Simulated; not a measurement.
# SrHfO3 (model cell, started as cubic perovskite with Hf in the octahedra): a soft mode frozen in, part 2 of 3

Which phase does SrHfO3 (model cell, started as cubic perovskite with Hf in the octahedra) fall into along its unstable mode, and how much energy does it gain?

DFT LDA, scalar-relativistic, plane waves, PAW; PAW set soft_1.

So far, highest frequency on the path or at a solved wavevector (cm⁻¹): step 2 (the dispersion) 893. Also lowest frequency on the path (cm⁻¹): step 2 -187.

The structure was built from a prototype and need not be the compound's stable phase.

## 4. The mode frozen in, largest atomic shift 0.45 Å

The atoms are moved along the unstable eigenvector, the largest shift by 0.45 Å, with the cell fixed.

Contents of input.yaml:

```yaml
crystal:
  lattice:
    - [4.0685590772, 4.0685590772, 0.0]
    - [4.0685590772, 0.0, 4.0685590772]
    - [4.0685590772, 0.0, -4.0685590772]
  atoms:
    - { symbol: Sr, position: [0.0, 0.0, 0.0] }
    - { symbol: Sr, position: [0.0, 0.5, 0.5] }
    - { symbol: Hf, position: [0.5, 0.25, 0.75] }
    - { symbol: Hf, position: [0.5, 0.75, 0.25] }
    - { symbol: O, position: [0.5, -0.0553021342, -0.0553021342] }
    - { symbol: O, position: [0.5, 0.5553021342, 0.5553021342] }
    - { symbol: O, position: [0.0, 0.5, 0.0] }
    - { symbol: O, position: [0.0, 0.0, 0.5] }
    - { symbol: O, position: [0.5, 0.0553021342, 0.4446978658] }
    - { symbol: O, position: [0.5, 0.4446978658, 0.0553021342] }
kpoints:
  mp_grid: { grid: [6, 6, 6] }
hamiltonian:
  xc: lda
  pseudopotentials: { kind: paw, paw: { folder: soft_1 }, xc_functional: pbe }
scf:
  occupations: { method: gaussian, width: 0.02 }
output:
  forces: true
  stress: true
  eigenvalues: true
```

Command:

```sh
$ dft run input.yaml --threads 8 --pin off --max-ram 16384MiB --backend cpu --events-out ev --progress --plain --runs-dir out
```

Numbers of over 12 decimals in the logs are rounded to 6 here.

What it wrote:

```text
[...]
Crystal: 10 atoms, lattice volume = 134.695 Å³
Basis set: ecut = 420 eV, 2685 PW (Γ)
Bands: 65, of which v1, the nominal top of the filled ones, is band 54 counted from 1 (53 counted from 0)
Symmetry: 16 space group operations
[...]
k-points: 30 of 216
[...]
k-point 0: bands = [... 50 lower, 10.0760, 10.1359, 10.1359, 10.1548, 14.2387, 14.2387, 14.5005, 15.1483, ... 4 higher]
  k-point 1: bands = [... 50 lower, 9.9645, 9.9886, 10.0143, 10.0710, 14.5244, 14.5274, 14.7842, 15.5795, ... 4 higher]
  k-point 2: bands = [... 50 lower, 9.6996, 9.8528, 9.8769, 9.9764, 15.1818, 15.2677, 15.4123, 16.3291, ... 4 higher]
  k-point 29: bands = [... 50 lower, 9.4765, 9.9927, 10.0653, 10.0653, 14.9146, 16.1708, 16.1708, 16.6955, ... 4 higher]
[key lines of the parts left out:]
SCF converged after 10 iterations
Free energy (F): -41194.718594 eV
Fermi energy:    12.208069 eV
P = ⅓ Tr σ = -3.7626 GPa (-37.626 kbar)
```

Elapsed: 3.1 s, on 8 threads of Arm Neoverse V2, shared host; peak memory 0.76 GiB; 22 s of CPU time.

This step gave:

- pressure: -3.763 GPa
- gap on the k-mesh: 4.061 eV
- energy from the undistorted cell: -37.23 meV/atom

The energy, extrapolated to zero smearing, is -37.23 meV/atom against the undistorted cell.

The run ends at a pressure of -3.76 GPa, with forces up to 0.043 eV/Å.

## 5. Energy along the mode, all amplitudes (two of the runs are shown above)

An imaginary frequency means negative curvature, so the energy should fall and then rise again as anharmonic terms take over.

This step gave:

```yaml
depth_at_the_lowest_point_sampled: 37.23 meV/atom
largest_atomic_shift_at_that_point: 0.45 Å
```

Energy from the parent against largest atomic shift:

| largest atomic shift (Å) | energy from the parent (meV/atom) |
| --- | --- |
| 0.000 | 0 |
| 0.040 | -0.654 |
| 0.080 | -2.58 |
| 0.140 | -7.57 |
| 0.220 | -17.0 |
| 0.320 | -29.6 |
| 0.450 | -37.2 |
| 0.600 | -13.0 |

Displacement at unit largest shift by atom:

```
atom  x (Å)  y (Å)  z (Å)  size
 Sr1   0.00   0.00   0.00  0.00
 Sr2   0.00   0.00   0.00  0.00
 Hf3   0.00   0.00   0.00  0.00
 Hf4   0.00   0.00   0.00  0.00
  O5  -1.00   0.00   0.00  1.00
  O6   1.00   0.00   0.00  1.00
  O7   0.00   0.00   0.00  0.00
  O8   0.00   0.00   0.00  0.00
  O9   0.00   0.00   1.00  1.00
 O10   0.00   0.00  -1.00  1.00
```

The lowest of the steps tried is at 0.45 Å, 37.2 meV/atom below the parent; the bottom of the well need not coincide with a step.

## 6. Relaxation from the frozen mode

Starting from the lowest point found, all atoms and the cell are let go, so that strain and other modes of the same symmetry can join in.

input.yaml, as its differences from that of step 4:

```diff
@@ -22,3 +22,3 @@
 scf:
-  occupations: { method: gaussian, width: 0.02 }
+  occupations: { method: fixed }
 output:
@@ -27 +27,6 @@
   eigenvalues: true
+relax:
+  adjacent_minimum: "off"
+  f_tol: 0.002
+  max_steps: 120
+  cell: { stress_tol: 0.03 }
```

What it wrote:

```text
[...]
Crystal: 10 atoms, lattice volume = 134.695 Å³
Basis set: ecut = 420 eV, 2685 PW (Γ)
Bands: 65, of which v1, the nominal top of the filled ones, is band 54 counted from 1 (53 counted from 0)
Symmetry: 16 space group operations
[...]
k-points: 30 of 216
[...]
SCF iter   1: F=—  HF=-41197.398901 eV  |F-HF|=—  |Δ(HF+E_count)|=         —  Δρ=9.19e-2  dr2=9.32e0  ethr=3.10e-3  ⟨swp⟩=5.1  Hψ=6703  notcnv=0  defer=214
[...]
SCF iter  10: F=-41194.718594 eV  HF=-41194.718594 eV  |F-HF|=5.91e-8  |Δ(HF+E_count)|=   2.82e-7  Δρ=8.72e-6  dr2=9.45e-8  ethr=9.26e-11  ⟨swp⟩=16.2  Hψ=13687  notcnv=0
SCF 1 converged in 10 iterations: F = -41194.718594 eV  dr2 = 9.45e-8
[...]
relax step   1: F+E_penalty+E_count = -41194.71859372 eV  Δ(F+E_penalty+E_count) = +0.000e0 eV  max|allowed force component| = 4.261e-2 eV/Å  Δτ_max = 0.0000 Å  P = -3.763 GPa  Ω = 134.695 Å³  (10 SCF iters, dr2 threshold 1.00e-7 eV, accepted)
Crystal: 10 atoms, lattice volume = 129.951 Å³
Basis set: ecut = 420 eV, 2573 PW (Γ)
[...]
iter 1 solved again at ethr=2.28e-5 eV; its pass at ethr=3.10e-3 eV (dr2=2.47e-2 eV) is discarded
[...]
SCF iter   7: F=-41194.805070 eV  HF=-41194.805070 eV  |F-HF|=1.96e-7  |Δ(HF+E_count)|=   1.23e-7  Δρ=1.82e-5  dr2=3.40e-7  ethr=7.51e-10  ⟨swp⟩=6.6  Hψ=8970  notcnv=0
SCF 2 converged in 7 iterations: F = -41194.805070 eV  dr2 = 3.40e-7
relax step   2: F+E_penalty+E_count = -41194.80507022 eV  Δ(F+E_penalty+E_count) = -8.648e-2 eV  max|allowed force component| = 1.444e-2 eV/Å  Δτ_max = 0.0351 Å  P = +2.033 GPa  Ω = 129.951 Å³  energy of the carried Pulay correction = +1.487e-2 eV  (7 SCF iters, dr2 threshold 1.00e-6 eV, accepted)
Crystal: 10 atoms, lattice volume = 131.223 Å³
Basis set: ecut = 420 eV, 2613 PW (Γ)
[...]
SCF iter   6: F=-41194.810499 eV  HF=-41194.810499 eV  |F-HF|=3.48e-9  |Δ(HF+E_count)|=   1.23e-6  Δρ=8.31e-6  dr2=5.63e-8  ethr=9.26e-10  ⟨swp⟩=6.5  Hψ=9071  notcnv=0
SCF 3 converged in 6 iterations: F = -41194.810499 eV  dr2 = 5.63e-8
relax step   3: F+E_penalty+E_count = -41194.81049850 eV  Δ(F+E_penalty+E_count) = -5.428e-3 eV  max|allowed force component| = 5.100e-3 eV/Å  Δτ_max = 0.0006 Å  P = +0.087 GPa  Ω = 131.223 Å³  energy of the carried Pulay correction = +1.083e-2 eV  (6 SCF iters, dr2 threshold 1.00e-6 eV, accepted)
[...]
relax step   4: F+E_penalty+E_count = -41194.81055920 eV  Δ(F+E_penalty+E_count) = -6.070e-5 eV  max|allowed force component| = 2.388e-3 eV/Å  Δτ_max = 0.0006 Å  P = -0.004 GPa  Ω = 131.264 Å³  energy of the carried Pulay correction = +1.070e-2 eV  (4 SCF iters, dr2 threshold 3.94e-7 eV, accepted)
[...]
relax step   5: F+E_penalty+E_count = -41194.81056315 eV  Δ(F+E_penalty+E_count) = -3.950e-6 eV  max|allowed force component| = 6.354e-4 eV/Å  Δτ_max = 0.0002 Å  P = -0.002 GPa  Ω = 131.264 Å³  energy of the carried Pulay correction = +1.070e-2 eV  (5 SCF iters, dr2 threshold 2.88e-9 eV, accepted)
[...]
relax step   6: F+E_penalty+E_count = -41194.80250429 eV  Δ(F+E_penalty+E_count) = +8.059e-3 eV  max|allowed force component| = 1.001e-3 eV/Å  Δτ_max = 0.0000 Å  P = -0.120 GPa  Ω = 131.264 Å³  stress off target by 1.73e-1 GPa  SCF on the basis re-selected at this cell (its energy is not comparable with the rows above)  (7 SCF iters)
[...]
relax step   7: F+E_penalty+E_count = -41194.80287126 eV  Δ(F+E_penalty+E_count) = -3.670e-4 eV  max|allowed force component| = 4.071e-4 eV/Å  Δτ_max = 0.0010 Å  P = -0.001 GPa  Ω = 131.165 Å³  energy of the carried Pulay correction = +3.022e-4 eV  (4 SCF iters, dr2 threshold 7.50e-8 eV, accepted)
[...]
SCF iter   1: F=—  HF=-41194.802396 eV  |F-HF|=—  |Δ(HF+E_count)|=         —  Δρ=1.16e-5  dr2=6.14e-8  ethr=8.02e-7  ⟨swp⟩=3.9  Hψ=12363  notcnv=0  defer=268
eigensolver tolerance schedule: the retry pair's looser diagonalisation over-reported the residual by 14101.49 of it (diagonalisation noise at an unbounded share of the residual, at the tolerance the schedule requests for it); recorded, not acted on — ethr = c·dr2/N_el stays at c = 1.0e-1
[...]
SCF iter   2: F=—  HF=-41194.802401 eV  |F-HF|=—  |Δ(HF+E_count)|=   4.39e-6  Δρ=6.51e-6  dr2=2.86e-8  ethr=5.69e-11  ⟨swp⟩=4.0  Hψ=5500  notcnv=0  defer=258
[...]
SCF iter   6: F=-41194.802401 eV  HF=-41194.802401 eV  |F-HF|=0.00e0  |Δ(HF+E_count)|=  1.46e-11  Δρ=1.51e-7  dr2=1.76e-11  ethr=1.00e-12  ⟨swp⟩=16.9  Hψ=12624  notcnv=0
SCF 8 converged in 6 iterations: F = -41194.802401 eV  dr2 = 1.76e-11
relax step   8: F+E_penalty+E_count = -41194.80240073 eV  Δ(F+E_penalty+E_count) = +4.705e-4 eV  max|allowed force component| = 3.796e-4 eV/Å  Δτ_max = 0.0000 Å  P = -0.004 GPa  Ω = 131.165 Å³  stress off target by 5.59e-3 GPa  SCF on the basis re-selected at this cell (its energy is not comparable with the rows above)  (6 SCF iters)
[...]
SCF converged after 6 iterations
Free energy (F): -41194.802401 eV
[...]
Internal energy: -41194.802401 eV  (E = F + TS)
E sigma→0 (E₀):  -41194.802401 eV
Fermi energy:    10.584512 eV
[...]
--- Forces (eV/Å), atoms counted from 1 ---
  atom   1  Sr     0.00000000     0.00000000     0.00000000
  atom   2  Sr     0.00000000     0.00000000     0.00000000
  atom   3  Hf     0.00000000     0.00000000     0.00000000
  atom   4  Hf     0.00000000     0.00000000    -0.00000000
  atom   5  O     -0.00037959     0.00000000     0.00000000
  atom   6  O      0.00037959     0.00000000     0.00000000
  atom   7  O      0.00000000     0.00000000    -0.00000000
  atom   8  O      0.00000000     0.00000000     0.00000000
  atom   9  O      0.00000000    -0.00000000     0.00037959
  atom  10  O      0.00000000    -0.00000000    -0.00037959
  max |Σ_I F_I| component: 1.08e-19 eV/Å
--- Stress (GPa, compression-positive) ---
       -0.005595       0.000000       0.000000
        0.000000      -0.000094       0.000000
        0.000000       0.000000      -0.005595
  P = ⅓ Tr σ = -0.0038 GPa (-0.038 kbar)
--- Band table (eV; the first three rows and the last of 30) ---
  k-point 0: bands = [... 50 lower, 10.3943, 10.5084, 10.5845, 10.5845, 14.6417, 14.6417, 15.0916, 15.7056, ... 7 higher]
  k-point 1: bands = [... 50 lower, 10.3298, 10.3303, 10.4259, 10.4414, 14.9241, 14.9246, 15.3819, 16.0761, ... 7 higher]
  k-point 2: bands = [... 50 lower, 10.0408, 10.1886, 10.3004, 10.3910, 15.5733, 15.6823, 16.0061, 16.7270, ... 7 higher]
  k-point 29: bands = [... 50 lower, 9.7981, 10.3250, 10.5361, 10.5361, 15.4691, 16.5474, 16.5474, 17.0173, ... 7 higher]
--- Relaxed structure (6 steps of the walk, 6 accepted, 2 SCFs on fresh bases) ---
  F+E_penalty+E_count = -41194.80240073 eV   max|allowed force component| = 3.796e-4 eV/Å   (the final SCF, on the basis selected at the relaxed cell)
  cell:  # Å, volume = 131.1655 Å³
    - [3.997748, 4.103541, 0.0]
    - [3.997748, 0, 3.997748]
    - [3.997748, 0, -3.997748]
  atoms:
    - { symbol: Sr, position: [0, 0, 1.6888365482099885e-19] }
    - { symbol: Sr, position: [0, 0.500000, 0.500000] }
    - { symbol: Hf, position: [0.500000, 0.250000, 0.750000] }
    - { symbol: Hf, position: [0.500000, 0.750000, 0.250000] }
    - { symbol: O, position: [0.500000, -0.059715, -0.059715] }
    - { symbol: O, position: [0.500000, 0.559715, 0.559715] }
    - { symbol: O, position: [0, 0.500000, 0.0] }
    - { symbol: O, position: [0, 0.0, 0.500000] }
    - { symbol: O, position: [0.500000, 0.059715, 0.440285] }
    - { symbol: O, position: [0.500000, 0.440285, 0.059715] }
```

Wall time 21 s (8 threads); peak memory 0.79 GiB; 2.6 min of CPU time.

Relaxation path:

| step | energy less that of the first step (eV) | largest force component (eV/Å) | pressure (GPa) | volume (Å³) |
| --- | --- | --- | --- | --- |
| 1 | 0.0000 | 0.0426 | -3.76 | 134.70 |
| 2 | -0.0865 | 0.0144 | 2.03 | 129.95 |
| 3 | -0.0919 | 0.0051 | 0.09 | 131.22 |
| 4 | -0.0920 | 0.0024 | 0.00 | 131.26 |
| 5 | -0.0920 | 0.0006 | 0.00 | 131.26 |
| 6* | -0.0839 | 0.0010 | -0.12 | 131.26 |
| 7 | -0.0843 | 0.0004 | 0.00 | 131.17 |
| 8* | -0.0838 | 0.0004 | 0.00 | 131.17 |

Relaxation steps marked * repeat the geometry before them on a plane-wave basis chosen anew for their cell, so energy and pressure can jump there.

Forces are held to the 16 operations that the run works with; a distortion that breaks them can't arise in this run.

```csv
"conventional cell, symmetrised",before,after,change
a (Å),5.754,5.654,-1.7 %
b (Å),5.754,5.654,-1.7 %
c (Å),8.137,8.207,+0.9 %
volume (Å³/atom),13.47,13.12,-2.6 %
```

The atoms that moved most (Å, as changes of fractional coordinates times the final cell):

```csv
atom,dx,dy,dz,length
O9,0.000,0.000,0.035,0.035
O10,0.000,0.000,-0.035,0.035
O5,-0.035,0.000,0.000,0.035
O6,0.035,0.000,0.000,0.035
```

The relaxed structure:

```cif
data_structure
_symmetry_space_group_name_H-M 'P 1'
_symmetry_Int_Tables_number 1
_cell_length_a 5.7290
_cell_length_b 5.6537
_cell_length_c 5.6537
_cell_angle_alpha 90.000
_cell_angle_beta 60.434
_cell_angle_gamma 60.434
_cell_volume 131.17
loop_
_atom_site_label
_atom_site_type_symbol
_atom_site_fract_x
_atom_site_fract_y
_atom_site_fract_z
_atom_site_occupancy
Sr1 Sr 0.00000 0.00000 0.00000 1
Sr2 Sr 0.00000 0.50000 0.50000 1
Hf3 Hf 0.50000 0.25000 0.75000 1
Hf4 Hf 0.50000 0.75000 0.25000 1
O5 O 0.50000 0.94028 0.94028 1
O6 O 0.50000 0.55972 0.55972 1
O7 O 0.00000 0.50000 0.00000 1
O8 O 0.00000 0.00000 0.50000 1
O9 O 0.50000 0.05972 0.44028 1
O10 O 0.50000 0.44028 0.05972 1
```

This step gave:

```
pressure          : -0.003761 GPa
gap on the k-mesh : 4.057 eV
volume per atom   : 13.12 Å³
```

The distorted start has space group I4/mcm; the relaxation ends in I4/mcm.

## 7. The new phase in its own primitive cell

The relaxed structure is symmetrised, reduced to its primitive cell and relaxed tightly, as its phonons need.

input.yaml, the sections that differ from step 6:

```yaml
crystal:
  lattice:
    - [-2.8268345258, 2.8268345258, 4.1035414716]
    - [2.8268345258, -2.8268345258, 4.1035414716]
    - [2.8268345258, 2.8268345258, -4.1035414716]
  atoms:
    - { symbol: Sr, position: [0.75, 0.25, 0.5] }
    - { symbol: Sr, position: [0.25, 0.75, 0.5] }
    - { symbol: Hf, position: [0.0, 0.0, 0.0] }
    - { symbol: Hf, position: [0.5, 0.5, 0.0] }
    - { symbol: O, position: [0.8097151075, 0.3097151075, 0.119430215] }
    - { symbol: O, position: [0.1902848925, 0.6902848925, 0.880569785] }
    - { symbol: O, position: [0.75, 0.75, 0.0] }
    - { symbol: O, position: [0.25, 0.25, 0.0] }
    - { symbol: O, position: [0.3097151075, 0.1902848925, 0.5] }
    - { symbol: O, position: [0.6902848925, 0.8097151075, 0.5] }
relax:
  adjacent_minimum: "off"
  f_tol: 0.001
  max_steps: 60
  cell: { stress_tol: 0.01 }
# kpoints, hamiltonian, scf, output: as in step 6
```

What it wrote:

```text
[...]
Crystal: 10 atoms, lattice volume = 131.165 Å³
Basis set: ecut = 420 eV, 2589 PW (Γ)
Bands: 65, of which v1, the nominal top of the filled ones, is band 54 counted from 1 (53 counted from 0)
Symmetry: 16 space group operations
[...]
k-points: 30 of 216
[...]
- { symbol: Hf, position: [0.0, 0.0, 0.0] }
    - { symbol: Hf, position: [0.5, 0.5, 0.0] }
    - { symbol: O, position: [0.8097151075, 0.309715, 0.119430] }
    - { symbol: O, position: [0.190285, 0.6902848925, 0.880569785] }
    - { symbol: O, position: [0.75, 0.75, 0.0] }
    - { symbol: O, position: [0.25, 0.25, 0.0] }
    - { symbol: O, position: [0.3097151075, 0.1902848925, 0.5] }
    - { symbol: O, position: [0.6902848925, 0.8097151075, 0.5] }
[key lines of the parts left out:]
SCF converged after 8 iterations
Free energy (F): -41194.802401 eV
Fermi energy:    10.584510 eV
P = ⅓ Tr σ = -0.0038 GPa (-0.038 kbar)
```

It took 6.2 s on 8 threads; peak memory 0.76 GiB; 46 s of CPU time.

Little changed from the start: no atom moved by 0.005 Å and no cell edge by 0.1 %.

Numbers from this step:

```
pressure           : -0.003766 GPa
direct gap on mesh : 4.057 eV
```

The largest force component left is 0.27 meV/Å and the pressure is -0.004 GPa, within the tolerances set. The cell now holds 13.12 Å³/atom.

(Part 2 of 3 ends here.)

[Logs are printed without paths, hosts, clocks, repeated set-up lines and the standing remarks that a program may print on its own settings, such as how far it seeks lower states.]

[Hosts, paths, dates, database ids (printed as entryN), source tags and the programs' standing remarks are cut or masked in the printed files.]
